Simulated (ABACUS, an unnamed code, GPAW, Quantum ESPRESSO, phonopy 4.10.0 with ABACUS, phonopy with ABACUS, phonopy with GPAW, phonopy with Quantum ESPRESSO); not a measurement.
# CsH3Pb (Pm-3m): frozen phonons in the unit cell, part 3 of 3

Aim: the zone-centre modes of CsH3Pb (Pm-3m) from the forces on displaced atoms, in more than one program.

Quantum ESPRESSO 7.5; DFT LDA, plane waves, GBRV ultrasoft pseudopotentials (first level; the others are named where they enter).

So far, highest optical zone-centre mode (no LO-TO term) (cm⁻¹): step 5 (from forces to phonons, Quantum ESPRESSO LDA (own cell)) 465; step 7 (force constants by phonopy, GPAW LDA) 475.

The structure was built from a prototype and need not be the compound's stable phase.

## 10. From forces to phonons, ABACUS LDA

Level of this step: DFT LDA, scalar-relativistic, plane waves, PseudoDojo norm-conserving pseudopotentials (phonopy 4.10.0 with ABACUS).

phonons.py reads:

```python
import numpy as np
import phonopy

ph = phonopy.load('phonopy_disp.yaml', produce_fc=False, is_nac=False)
f = np.load('forces.npy')
ph.forces = f - f.mean(axis=1, keepdims=True)
ph.produce_force_constants()
ph.symmetrize_force_constants()
ph.run_qpoints([[0, 0, 0]])
print('THz', np.round(ph.qpoints.frequencies[0], 3))
ph.set_irreps([0, 0, 0], degeneracy_tolerance=0.05)
ph.show_irreps()
```

Started as:

```sh
$ python phonons.py
```

Output:

```text
THz [-36.472 -36.472 -36.472  -0.      0.      0.      2.069   2.069   2.069
   9.509   9.509   9.509  13.968  13.968  13.968]

-------------------------------
  Irreducible representations
-------------------------------
q-point: [0. 0. 0.]
Point group: m-3m
Point group at q-point: m-3m

Original rotation matrices:

     1         2         3         4         5         6
 --------  --------  --------  --------  --------  --------
  1  0  0  -1  0  0   0 -1  0   0  1  0  -1  0  0   1  0  0
  0  1  0   0 -1  0   1  0  0  -1  0  0   0 -1  0   0  1  0
  0  0  1   0  0 -1   0  0  1   0  0 -1   0  0  1   0  0 -1

     7         8         9        10        11        12
 --------  --------  --------  --------  --------  --------
[...]
13        14        15        16        17        18
 --------  --------  --------  --------  --------  --------
[...]
37        38        39        40        41        42
[...]
43        44        45        46        47        48
[...]
Transformation matrix:

 1.000  0.000  0.000
[...]
C2        sgd       C3        S6        C4        S4
[...]
C3        S6        C2        sgd       C3        S6
[...]
C4        S4        C3        S6        C4        S4
[...]
C3        S6        C2        sgd       C3        S6
 --------  --------  --------  --------  --------  --------
[...]
C2        sgd       C3        S6        C4        S4
 --------  --------  --------  --------  --------  --------
[...]
0  0 -1   0  0  1   0  0 -1   0  0  1   0  0 -1   0  0  1
  0 -1  0   0  1  0  -1  0  0   1  0  0   0  1  0   0 -1  0

Character table:

  1 ( -36.472): T1u
    ( 3,   0.0) ( 3, 180.0) ( 1,   0.0) ( 1, 180.0) ( 1, 180.0) ( 1,   0.0)
    ( 1,   0.0) ( 1, 180.0) ( 1, 180.0) ( 1,   0.0) ( 1, 180.0) ( 1,   0.0)
    ( 1, 180.0) ( 1,   0.0) ( 1, 180.0) ( 1,   0.0) ( 0,   0.0) ( 0,   0.0)
[...]
4 (  -0.000): T1u
[...]
7 (   2.069): T1u
[...]
10 (   9.509): T2u
[...]
13 (  13.968): T1u
[...]
( 0,   0.0) ( 0,   0.0) ( 1, 180.0) ( 1,   0.0) ( 0,   0.0) ( 0,   0.0)
    ( 1, 180.0) ( 1,   0.0) ( 0,   0.0) ( 0,   0.0) ( 1,   0.0) ( 1, 180.0)
```

Numbers from this step:

- highest optical zone-centre mode (no LO-TO term): 465.9 cm⁻¹
- lowest optical zone-centre mode: -1217 cm⁻¹

No LO-TO term; unit eigenvectors of the mass-weighted matrix. Modes at Γ, with each element's share of the kinetic energy (negative means imaginary):

```
mode  frequency (cm⁻¹)  symmetry  Cs %  Pb %  H %
   1           -1216.6       T1u     0     0  100
   2           -1216.6       T1u     0     0  100
   3           -1216.6       T1u     0     0  100
   4               0.0       T1u    39    60    1
   5               0.0       T1u    39    60    1
   6               0.0       T1u    39    60    1
   7              69.0       T1u    61    39    0
   8              69.0       T1u    61    39    0
   9              69.0       T1u    61    39    0
  10             317.2       T2u     0     0  100
  11             317.2       T2u     0     0  100
  12             317.2       T2u     0     0  100
  13             465.9       T1u     0     1   99
  14             465.9       T1u     0     1   99
  15             465.9       T1u     0     1   99
```

The highest optical mode goes from 464.6 cm⁻¹ in the first level to 465.9 cm⁻¹ in the same cell.

## 11. The two compared: Quantum ESPRESSO LDA GBRV ultrasoft 40 (own cell) and ABACUS LDA PseudoDojo 62

Worked out from the results:

| Property | Result |
| --- | --- |
| root-mean-square difference | 13.43 cm⁻¹ |
| largest difference | 26.67 cm⁻¹ |

Optical modes, paired by symmetry label. Frequencies side by side, by row:

```
q (reciprocal lattice)  mode  Quantum ESPRESSO LDA GBRV ultrasoft 40 (own cell) (cm⁻¹)  ABACUS LDA PseudoDojo 62 (cm⁻¹)
                 0 0 0     1                                                     -1243                            -1217
                 0 0 0     2                                                     -1243                            -1217
                 0 0 0     3                                                     -1243                            -1217
                 0 0 0     7                                                     68.56                            69.01
                 0 0 0     8                                                     68.56                            69.01
                 0 0 0     9                                                     68.56                            69.01
                 0 0 0    10                                                     314.3                            317.2
                 0 0 0    11                                                     314.3                            317.2
                 0 0 0    12                                                     314.3                            317.2
                 0 0 0    13                                                     464.6                            465.9
                 0 0 0    14                                                     464.6                            465.9
                 0 0 0    15                                                     464.6                            465.9
```

The largest difference on the solved modes is 26.7 cm⁻¹, 2.1 % of the first level's largest frequency in size, on a mode that goes from 1243i to 1217i cm⁻¹.

## 12. The ladder

Results are set side by side.

Optical modes at the zone centre, no LO-TO term. Levels:

```
                                            level  volume (Å³/atom)  highest (cm⁻¹)  median (cm⁻¹)  lowest optical (cm⁻¹)  imaginary modes
Quantum ESPRESSO LDA GBRV ultrasoft 40 (own cell)             18.13           464.6          191.4                  -1243                3
                                     GPAW LDA 650             18.13           474.6          216.3                  -1230                3
                         ABACUS LDA PseudoDojo 62             18.13           465.9          193.1                  -1217                3
```

The highest mode spans 464.6 to 474.6 cm⁻¹ over the rows.

## 13. What came out

| Item | Value |
| --- | --- |
| space group after relaxation | Pm-3m |
| highest and lowest optical mode, Quantum ESPRESSO LDA GBRV ultrasoft 40 (own cell) | 465 and -1243 cm⁻¹ |
| highest and lowest optical mode, GPAW LDA 650 | 475 and -1230 cm⁻¹ |
| highest and lowest optical mode, ABACUS LDA PseudoDojo 62 | 466 and -1217 cm⁻¹ |
| highest optical zone-centre mode (no LO-TO term) (first level) | 464.6 cm⁻¹ |

With Quantum ESPRESSO LDA the optical modes of CsH3Pb at the zone centre run from 1243i to 465 cm⁻¹, so the structure is a saddle point at this level. Without the LO-TO term the highest polar mode is the transverse one. In the first level's cell, ABACUS LDA PseudoDojo 62 misses Quantum ESPRESSO LDA GBRV ultrasoft 40 by 1.1 %, and GPAW LDA 650, the farthest, misses it by 2.1 % of its largest frequency in size (root mean square). GPAW LDA 650 and ABACUS LDA PseudoDojo 62 stand 2.0 % apart by the same measure. Imaginary modes count as negative numbers here; near zero a small change of the force constants moves a frequency far, so these shares overstate differences in soft modes and another measure could rank the levels otherwise. Every level has imaginary modes at the zone centre, so this structure is a saddle point. No LO-TO term was added to the displaced-cell results, so polar modes near Γ lack their splitting. These are harmonic frequencies at zero temperature: anharmonic shifts and linewidths and thermal expansion are left out. Spin-orbit coupling is left out, which can matter for the heavy elements here. The unnamed code's run uses PAW files made for PBE under another functional. The structure is a hypothetical one, built on a prototype.

Wall times in the study that this comes from, which may hold more runs than are used here (LDA, CsH3Pb, 5 atoms), on shared hosts:

| program | run | k-mesh | cutoff | supercell | hardware | wall time |
| --- | --- | --- | --- | --- | --- | --- |
| unnamed code | SCF | 4×4×4 | 420 eV | – | 2 threads of AMD EPYC 7B13 (Zen 3) | 1.9 s |

[Host names and launcher messages were left out of these logs when they were recorded.]

[Logs are printed without paths, hosts, clocks, repeated set-up lines and the standing remarks that a program may print on its own settings, such as how far it seeks lower states.]

[Hosts, paths, dates, database ids (printed as entryN), source tags and the programs' standing remarks are cut or masked in the printed files.]
